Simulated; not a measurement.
# Calculated records

```
Simulated STM of Au(531)
1.0
     4.99696    0.00000    0.00000
    -0.83283    4.92707    0.00000
     0.00000    0.00000   23.89646
Au
11
Direct
  0.77143 0.62857 0.35570
  0.02857 0.17143 0.38456
  0.28571 0.71429 0.41342
  0.53735 0.25529 0.43859
  0.79806 0.80025 0.47254
  0.05332 0.34113 0.50248
  0.31738 0.89124 0.52831
  0.58093 0.44739 0.56258
  0.81192 0.97986 0.59622
  0.08602 0.52821 0.61914
  0.32320 0.06779 0.63958
# method: plane-wave DFT, r2SCAN, built-in PAW; Tersoff-Hamann images (and 3 further levels or steps)
# program: unnamed code
# settings of one run: cutoff 500 eV, 12×12×1 k-mesh, Fermi-Dirac occupations, smearing width 0.05 eV, surface Au(531), biases (-0.2, -0.7, -1.5, 0.2, 0.7, 1.5) V, heights (3.5) Å, PAW set soft 2
# cost: 6 runs, 31 min in all on 4 threads of Arm Neoverse V1, shared host (the runs of this entry)
# notes: The program’s warnings: published levels not confirmed and xc potential rough in thin density. The in-plane cell was held at the value typed in, not relaxed. Spin-orbit coupling is left out, which matters for the bands of elements this heavy.
# work function: 4.88 eV
# filled states, sample bias -0.2 V, setpoint the mean density at 3.5 Å: corrugation 0.56 Å, highest over Au
# filled states, sample bias -0.7 V, setpoint the mean density at 3.5 Å: corrugation 0.50 Å, highest over Au
# filled states, sample bias -1.5 V, setpoint the mean density at 3.5 Å: corrugation 0.52 Å, highest over Au
# empty states, sample bias +0.2 V, setpoint the mean density at 3.5 Å: corrugation 0.64 Å, highest over Au
# empty states, sample bias +0.7 V, setpoint the mean density at 3.5 Å: corrugation 0.63 Å, highest over Au
# empty states, sample bias +1.5 V, setpoint the mean density at 3.5 Å: corrugation 0.68 Å, highest over Au
```

[Logs are printed without paths, hosts, clocks, repeated set-up lines and the standing remarks that a program may print on its own settings, such as how far it seeks lower states.]

[Hosts, paths, dates, database ids (printed as entryN), source tags and the programs' standing remarks are cut or masked in the printed files.]
